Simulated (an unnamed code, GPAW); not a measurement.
# Ballistic transport through CO in line between two In chains, cheap and dear

Wanted: the zero-bias transmission of CO in line between two In chains on a ladder of levels.

Program: GPAW 26.7.0 and the unnamed code. Level of theory: GPAW LCAO, PAW setups; Landauer transmission from Green's functions with principal layers (ASE), zero bias. Results are calculated unless marked as measured.

## (1) The starting structure

The cell holds 12 atoms: 10 In, 1 C and 1 O. Cell: a = 9.000 Å, b = 9.000 Å, c = 31.691 Å, α = 90.0°, β = 90.0°, γ = 90.0°. Regions: left lead, 5 atoms (5 In); channel, 2 atoms (1 C and 1 O); right lead, 5 atoms (5 In). Vacuum lies along a and b. The structure is stacked along c, and the current runs across the ab planes.

## (2) Plane waves, r2SCAN

A plane-wave run comes first: its basis does not favour the atoms, so it serves as the reference for the orbital bases.

input.yaml reads:

```yaml
crystal:
  lattice:
    - [9.0, 0.0, 0.0]
    - [0.0, 9.0, 0.0]
    - [0.0, 0.0, 31.6913]
  atoms:
    - { symbol: In, position: [0.5, 0.5, 0.046542742] }
    - { symbol: In, position: [0.5, 0.5, 0.139628226] }
    - { symbol: In, position: [0.5, 0.5, 0.2327137101] }
    - { symbol: In, position: [0.5, 0.5, 0.3257991941] }
    - { symbol: In, position: [0.5, 0.5, 0.4188846781] }
    - { symbol: C, position: [0.5, 0.5, 0.483435517] }
    - { symbol: O, position: [0.5, 0.5, 0.5200386226] }
    - { symbol: In, position: [0.5, 0.5, 0.5811153219] }
    - { symbol: In, position: [0.5, 0.5, 0.6742008059] }
    - { symbol: In, position: [0.5, 0.5, 0.7672862899] }
    - { symbol: In, position: [0.5, 0.5, 0.860371774] }
    - { symbol: In, position: [0.5, 0.5, 0.953457258] }
kpoints:
  mp_grid: { grid: [1, 1, 3] }
hamiltonian:
  xc: r2scan
scf:
  occupations: { method: fermi_dirac, width: 0.1 }
output:
  transmission:
    leads: [[0, 1]]
    e_range: [-2, 2]
    de: 0.05
    kmesh: [1, 1]
    reduced_basis: true
  write_potential: true
  write_density: true
  volumetric_format: npy
```

Started as:

```bash
> dft run input.yaml --threads 2 --pin off --max-ram 4096MiB --backend cpu --events-out ev --progress --plain --runs-dir out
```

The program printed:

```text
Engine: dft, aarch64-unknown-linux-gnu
Pseudopotentials: kind: paw
Pseudopotential: In, paw, valence charge 13, recommended cutoff 500 eV (meta_gga), In.paw
Pseudopotential: C, paw, valence charge 4, recommended cutoff 500 eV (meta_gga), C.paw
Pseudopotential: O, paw, valence charge 6, recommended cutoff 500 eV (meta_gga), O.paw
Functional definition: r2SCAN
  parameter k0 = 0.174
  parameter k1 = 0.065
  parameter a1 = 4.9479
  exchange = r2scan_x(k0 = k0, k1 = k1, a1 = a1)
  correlation = r2scan_c
Error: memory limit exceeded: the `transmission` phase of `transmission` needs 6.32 GiB against the run's memory maximum of 4.00 GiB; largest carriers: source scf tables 3.34 GiB, transmission 2.65 GiB, unmodelled-tail allowance 0.30 GiB, source scf state 0.02 GiB; this run sums exchange and correlation above basis.xc_grid: 1 (its plan line states the level, which a resume's fixed deck keeps): xc box scratch, where t [...]
with nothing else changed it takes a maximum of at least 6.32 GiB, with nothing to spare, and 6.96 GiB leaves up to a tenth: --max-ram 6.96GiB where that set the maximum, else more of the term that did, and with no share typed, where 6.96 GiB is over 0.88 of the host's memory or its container's limit, a share of 0.88 or more that holds the maximum too (--max-ram-frac F), where one does; The budget is ten elevenths of [...]
`transmission` follows the SCF: where the deck gives it k-points, a mesh or a band count of its own, those are what to reduce (not on a resume, whose deck is fixed)
```

Run time: 7.6 s. Hardware: 2 threads of Arm Neoverse V1, shared host; peak memory 0.34 GiB.

The program refused the input before any cycle.

The program's message: “Error: memory limit exceeded: the `transmission` phase of `transmission` needs 6.32 GiB against the run's memory maximum of 4.00 GiB; largest carriers: source scf tables 3.34 GiB, transmission 2.65 Gi …”

## (3) Double-zeta polarised basis

Localised orbitals split the wire into layers that couple to their neighbours alone, which is what the Green's function method needs; double zeta with polarisation is the usual level for numbers.

This step: GPAW LCAO, PAW setups; Landauer transmission from Green's functions with principal layers (ASE), zero bias (GPAW 26.7.0).

run.py reads:

```python
import json
import numpy as np
from ase import Atoms
from ase.transport.calculators import TransportCalculator
from gpaw import GPAW, FermiDirac
from gpaw.lcao.tools import get_lcao_hamiltonian
from scipy.linalg import eigh

# The junction with lead layers at both ends, along the third cell vector
device = Atoms(
    ['In', 'In', 'In', 'In', 'In', 'C', 'O', 'In', 'In', 'In', 'In', 'In'],
    positions=[
        [4.50000, 4.50000, 1.47500],
        [4.50000, 4.50000, 4.42500],
        [4.50000, 4.50000, 7.37500],
        [4.50000, 4.50000, 10.32500],
        [4.50000, 4.50000, 13.27500],
        [4.50000, 4.50000, 15.32070],
        [4.50000, 4.50000, 16.48070],
        [4.50000, 4.50000, 18.41630],
        [4.50000, 4.50000, 21.36630],
        [4.50000, 4.50000, 24.31630],
        [4.50000, 4.50000, 27.26630],
        [4.50000, 4.50000, 30.21630]],
    cell=[[9.0, 0.0, 0.0], [0.0, 9.0, 0.0], [0.0, 0.0, 31.6913]],
    pbc=True)

# One principal layer of the lead: the first 3 atoms of the device
lead = Atoms(
    ['In', 'In', 'In'],
    positions=[
        [4.50000, 4.50000, 1.47500],
        [4.50000, 4.50000, 4.42500],
        [4.50000, 4.50000, 7.37500]],
    cell=[[9.0, 0.0, 0.0], [0.0, 9.0, 0.0], [0.0, 0.0, 8.85]],
    pbc=True)

settings = dict(mode='lcao', basis='dzp', xc='PBE', h=0.18,
                occupations=FermiDirac(0.1), maxiter=250,
                mixer=dict(beta=0.1, nmaxold=8, weight=100.0),
                convergence=dict(density=0.0001))
energies = np.arange(-2, 2 + 1e-9, 0.05)
eta = 0.0001
n1, n2 = 1, 1
# k and -k transmit alike, so half of the mesh across the current serves
mesh = [(i, j) for i in range(n1) for j in range(n2) if (i, j) <= (-i % n1, -j % n2)]
weights = np.array([1 if (i, j) == (-i % n1, -j % n2) else 2 for i, j in mesh]) / (n1 * n2)

# [... helper functions left out ...]
fermi_lead = ground_state(lead, (1, 1, 13), 'lead.txt')
fermi_device = ground_state(device, (1, 1, 3), 'device.txt')
# [... loop over the mesh left out, but for ...]
        # Shift the lead onto the potential of the device's first layer
        shift = ((H[:, 0, 0] - H0[:, 0, 0]) / S0[0, 0]).real.mean()
# [...]
kT = 8.617333e-5 * 77
bias = [0.1, 0.2, 0.5, 1.0, 1.5, 2.0]
# [... integrals and printing left out ...]
```

Started as:

```bash
> OMP_NUM_THREADS=1 OPENBLAS_NUM_THREADS=2 python run.py
```

The program printed:

```text
basis functions: device 256, principal layer 69
Fermi level: lead -2.2014 eV, device -2.2092 eV; lead shifted by 0.0326 eV
largest coupling past the next layer 1.88e-06 eV, largest misfit of the first layer 0.090 eV
  E-E_F (eV)   T (one spin)  [channel counts left out]
    -2.000    1.5270e-01
    -1.950    1.7608e-01
    -1.900    3.2845e-07
    -1.850    9.0656e-08
    -1.800    9.4730e-08
    -1.750    5.6606e-07
    -1.700    1.9136e-07
    -1.650    1.9448e-08
    -1.600    6.1966e-09
    -1.550    3.0364e-09
    -1.500    1.9357e-09
    -1.450    1.5137e-09
    -1.400    1.4348e-09
    -1.350    1.7040e-09
    -1.300    2.9150e-09
    -1.250    1.9214e-08
[...]
1.650    1.1405e+00
     1.700    1.1321e+00
     1.750    1.1229e+00
     1.800    1.1129e+00
     1.850    1.1018e+00
     1.900    1.0898e+00
     1.950    1.0768e+00
     2.000    1.0630e+00
conductance at 77 K: 1.6699 G0 a cell; thermopower 1.196 uV/K
current from the zero-bias T(E) at 0.1 V: 12.959 uA
current from the zero-bias T(E) at 0.2 V: 25.685 uA
current from the zero-bias T(E) at 0.5 V: 46.281 uA
current from the zero-bias T(E) at 1.0 V: 74.614 uA
current from the zero-bias T(E) at 1.5 V: 99.903 uA
current from the zero-bias T(E) at 2.0 V: 124.2 uA
```

This step gave:

| Property | Result |
| --- | --- |
| conductance | 1.670 G₀ |
| largest coupling past the next principal layer | 1.88e-6 eV |
| largest misfit of the first principal layer | 0.08978 eV |
| shift that aligns the lead | 0.03264 eV |
| basis functions of the junction | 256 |
| basis functions of a principal layer | 69 |
| transmission at the Fermi level (one spin) | 1.668 |

One spin. Table of transmission, zone mean by energy, zero at the Fermi level:

```
energy (eV)  transmission, zone mean
      -2.00                    0.153
      -1.90                   3.3e-7
      -1.80                   9.5e-8
      -1.70                   1.9e-7
      -1.55                   3.0e-9
      -1.45                   1.5e-9
      -1.35                   1.7e-9
      -1.25                   1.9e-8
      -1.15                  0.00934
      -1.05                   0.0172
      -0.90                   0.0260
      -0.80                   0.0306
      -0.70                   0.0345
      -0.60                   0.0380
      -0.50                   0.0410
      -0.40                   0.0438
      -0.25                   0.0475
      -0.15                   0.0497
      -0.10                     1.74
      -0.05                     1.73
       0.00                     1.67
       0.05                     1.62
       0.15                     1.58
       0.25                     1.52
       0.40                     1.40
       0.50                     1.32
       0.60                     1.27
       0.70                     1.24
       0.80                     1.23
       0.90                     1.23
       1.05                     1.22
       1.15                     1.21
       1.25                     1.19
       1.35                     1.18
       1.45                     1.17
       1.55                     1.16
       1.70                     1.13
       1.80                     1.11
       1.90                     1.09
       2.00                     1.06
```

Not self-consistent under bias; the bias window is split evenly. The current through one cell, from the zero-bias transmission by bias:

```
bias (V)  current through one cell, from the zero-bias transmission (μA)
   0.100                                                            13.0
   0.200                                                            25.7
   0.500                                                            46.3
   1.000                                                            74.6
   1.500                                                            99.9
   2.000                                                             124
```

The transmission of the three most open eigenchannels by energy, zero at the Fermi level:

```
energy (eV)  channel 1  channel 2  channel 3
      -2.00      0.153          0          0
      -1.90     3.3e-7          0          0
      -1.80     9.5e-8          0          0
      -1.70     1.9e-7          0          0
      -1.55     3.0e-9          0          0
      -1.45     1.5e-9          0          0
      -1.35     1.7e-9          0          0
      -1.25     1.9e-8          0          0
      -1.15    0.00934          0          0
      -1.05     0.0172          0          0
      -0.90     0.0260          0          0
      -0.80     0.0306          0          0
      -0.70     0.0345          0          0
      -0.60     0.0380          0          0
      -0.50     0.0410          0          0
      -0.40     0.0438          0          0
      -0.25     0.0475    6.2e-10    6.2e-10
      -0.15     0.0497     4.5e-6     4.5e-6
      -0.05      0.839      0.839     0.0517
       0.00      0.808      0.808     0.0526
       0.05      0.785      0.785     0.0535
       0.15      0.760      0.760     0.0551
       0.25      0.732      0.732     0.0566
       0.40      0.669      0.669     0.0586
       0.50      0.631      0.631     0.0598
       0.60      0.605      0.605     0.0609
       0.70      0.591      0.591     0.0619
       0.80      0.584      0.584     0.0628
       0.90      0.581      0.581     0.0637
       1.05      0.575      0.575     0.0650
       1.15      0.570      0.570     0.0659
       1.25      0.564      0.564     0.0669
       1.35      0.557      0.557     0.0678
       1.45      0.550      0.550     0.0689
       1.55      0.543      0.543     0.0700
       1.70      0.530      0.530     0.0718
       1.80      0.520      0.520     0.0731
       1.90      0.508      0.508     0.0745
       2.00      0.493      0.493     0.0760
```

Couplings past the next layer reach 1.9e-6 eV, small enough to drop; the matrix elements of the cell's first layer differ from the bulk lead's by up to 0.090 eV. That layer keeps its own values in the calculation, and only beyond it is the lead taken as perfect. The Fermi levels of lead and junction count from different zeros of potential, one for each periodic cell; with both set to zero, the small remaining shift is what aligns them. By hand: G = 1.670 × 77.48 μS = 129 μS, a resistance of 7.73 kΩ; at 0.1 V a linear junction would pass 12.9 μA, and the integral over the bias window gives 13.0 μA.

## (4) GPAW, szp: basis = "szp(dzp)"

One radial function a shell plus polarisation makes the matrices smaller; the question is what that costs.

run.py, as its differences from that of step 3:

```diff
@@ -37,3 +37,3 @@
 
-settings = dict(mode='lcao', basis='dzp', xc='PBE', h=0.18,
+settings = dict(mode='lcao', basis='szp(dzp)', xc='PBE', h=0.18,
                 occupations=FermiDirac(0.1), maxiter=250,
```

The program printed:

```text
basis functions: device 158, principal layer 42
Fermi level: lead -2.3504 eV, device -2.3656 eV; lead shifted by 0.0338 eV
largest coupling past the next layer 1.86e-06 eV, largest misfit of the first layer 0.086 eV
  E-E_F (eV)   T (one spin)  [channel counts left out]
    -2.000    1.2597e-07
    -1.950    4.9826e-08
    -1.900    4.6919e-08
    -1.850    1.1674e-07
    -1.800    2.8050e-06
    -1.750    3.0580e-08
    -1.700    6.9376e-09
    -1.650    2.8037e-09
    -1.600    1.5141e-09
    -1.550    9.9140e-10
    -1.500    7.5469e-10
    -1.450    6.5661e-10
    -1.400    6.5309e-10
    -1.350    7.5813e-10
    -1.300    1.0923e-09
    -1.250    2.3944e-09
[...]
1.650    1.1475e+00
     1.700    1.1444e+00
     1.750    1.1408e+00
     1.800    1.1365e+00
     1.850    1.1312e+00
     1.900    1.1250e+00
     1.950    1.1177e+00
     2.000    1.1093e+00
conductance at 77 K: 1.631 G0 a cell; thermopower 1.787 uV/K
current from the zero-bias T(E) at 0.1 V: 12.668 uA
current from the zero-bias T(E) at 0.2 V: 25.133 uA
current from the zero-bias T(E) at 0.5 V: 44.657 uA
current from the zero-bias T(E) at 1.0 V: 70.9 uA
current from the zero-bias T(E) at 1.5 V: 94.291 uA
current from the zero-bias T(E) at 2.0 V: 117.18 uA
```

Numbers from this step:

```yaml
conductance: 1.631 G₀
thermopower: 1.787 μV/K
largest_coupling_past_the_next_principal_layer: 1.86e-6 eV
largest_misfit_of_the_first_principal_layer: 0.08630 eV
shift_that_aligns_the_lead: 0.03375 eV
basis_functions_of_the_junction: 158
basis_functions_of_a_principal_layer: 42
transmission_at_the_fermi_level_one_spin: 1.629
```

One spin. Transmission, zone mean against energy, zero at the Fermi level:

```
energy (eV)  transmission, zone mean
      -2.00                   1.3e-7
      -1.85                   1.2e-7
      -1.70                   6.9e-9
      -1.60                   1.5e-9
      -1.45                  6.6e-10
      -1.30                   1.1e-9
      -1.15                  0.00456
      -1.05                   0.0123
      -0.90                   0.0212
      -0.75                   0.0280
      -0.60                   0.0337
      -0.50                   0.0369
      -0.35                   0.0412
      -0.20                   0.0450
      -0.10                     1.75
      -0.05                     1.72
       0.00                     1.63
       0.05                     1.56
       0.20                     1.46
       0.35                     1.33
       0.50                     1.22
       0.60                     1.17
       0.75                     1.15
       0.90                     1.16
       1.05                     1.17
       1.15                     1.17
       1.30                     1.16
       1.45                     1.16
       1.60                     1.15
       1.70                     1.14
       1.85                     1.13
       2.00                     1.11
```

Not self-consistent under bias; the bias window is split evenly. The current through one cell, from the zero-bias transmission by bias:

```
bias (V)  current through one cell, from the zero-bias transmission (μA)
   0.100                                                            12.7
   0.200                                                            25.1
   0.500                                                            44.7
   1.000                                                            70.9
   1.500                                                            94.3
   2.000                                                             117
```

Transmission of the three most open eigenchannels against energy, zero at the Fermi level:

```
energy (eV)  channel 1  channel 2  channel 3
      -2.00     1.3e-7          0          0
      -1.85     1.2e-7          0          0
      -1.70     6.9e-9          0          0
      -1.60     1.5e-9          0          0
      -1.45    6.6e-10          0          0
      -1.30     1.1e-9          0          0
      -1.15    0.00456          0          0
      -1.05     0.0123          0          0
      -0.90     0.0212          0          0
      -0.75     0.0280          0          0
      -0.60     0.0337          0          0
      -0.50     0.0369          0          0
      -0.35     0.0412          0          0
      -0.20     0.0450     1.1e-6     1.1e-6
      -0.05      0.836      0.836     0.0482
       0.00      0.790      0.790     0.0493
       0.05      0.757      0.757     0.0502
       0.20      0.703      0.703     0.0529
       0.35      0.639      0.639     0.0553
       0.50      0.581      0.581     0.0575
       0.60      0.558      0.558     0.0589
       0.75      0.547      0.547     0.0609
       0.90      0.549      0.549     0.0628
       1.05      0.552      0.552     0.0646
       1.15      0.551      0.551     0.0659
       1.30      0.548      0.548     0.0678
       1.45      0.544      0.544     0.0699
       1.60      0.539      0.539     0.0721
       1.70      0.535      0.535     0.0736
       1.85      0.528      0.528     0.0760
       2.00      0.515      0.515     0.0785
```

The conductance, 1.63 G₀, lies 2.3 % below that of the dzp run.

## (5) Minimal basis

The minimal basis: no second zeta and no polarisation.

run.py, as its differences from that of step 4:

```diff
@@ -37,3 +37,3 @@
 
-settings = dict(mode='lcao', basis='szp(dzp)', xc='PBE', h=0.18,
+settings = dict(mode='lcao', basis='sz(dzp)', xc='PBE', h=0.18,
                 occupations=FermiDirac(0.1), maxiter=250,
```

The program printed:

```text
basis functions: device 98, principal layer 27
Fermi level: lead -2.2680 eV, device -2.2579 eV; lead shifted by 0.0397 eV
largest coupling past the next layer 1.93e-06 eV, largest misfit of the first layer 0.071 eV
  E-E_F (eV)   T (one spin)  [channel counts left out]
    -2.000    1.1131e-01
    -1.950    1.2095e-01
    -1.900    1.3335e-01
[...]
1.950    1.1545e+00
     2.000    1.1441e+00
conductance at 77 K: 1.5947 G0 a cell; thermopower 1.461 uV/K
current from the zero-bias T(E) at 0.1 V: 12.4 uA
current from the zero-bias T(E) at 0.2 V: 24.774 uA
current from the zero-bias T(E) at 0.5 V: 45.408 uA
current from the zero-bias T(E) at 1.0 V: 73.147 uA
current from the zero-bias T(E) at 1.5 V: 98.134 uA
current from the zero-bias T(E) at 2.0 V: 122.6 uA
```

Numbers from this step:

```yaml
conductance: 1.595 G₀
largest_coupling_past_the_next_principal_layer: 1.93e-6 eV
largest_misfit_of_the_first_principal_layer: 0.07113 eV
shift_that_aligns_the_lead: 0.03972 eV
basis_functions_of_the_junction: 98
basis_functions_of_a_principal_layer: 27
transmission_at_the_fermi_level_one_spin: 1.592
```

One spin. The transmission, zone mean by energy, zero at the Fermi level:

```
energy (eV)  transmission, zone mean
     -2.000                    0.111
     -1.800                  0.00512
     -1.600                   2.3e-7
     -1.400                   3.1e-9
     -1.200                   6.4e-5
     -1.000                   0.0187
     -0.800                   0.0293
     -0.600                   0.0366
     -0.400                   0.0423
     -0.200                   0.0469
     -0.100                     1.74
      0.000                     1.59
      0.200                     1.50
      0.400                     1.37
      0.600                     1.25
      0.800                     1.23
      1.000                     1.25
      1.200                     1.25
      1.400                     1.23
      1.600                     1.20
      1.800                     1.18
      2.000                     1.14
```

The conductance, 1.59 G₀, lies 4.5 % below that of the dzp run.

(Part 1 of 2 ends here.)

[Logs are printed without paths, hosts, clocks, repeated set-up lines and the standing remarks that a program may print on its own settings, such as how far it seeks lower states.]

[Hosts, paths, dates, database ids (printed as entryN), source tags and the programs' standing remarks are cut or masked in the printed files.]
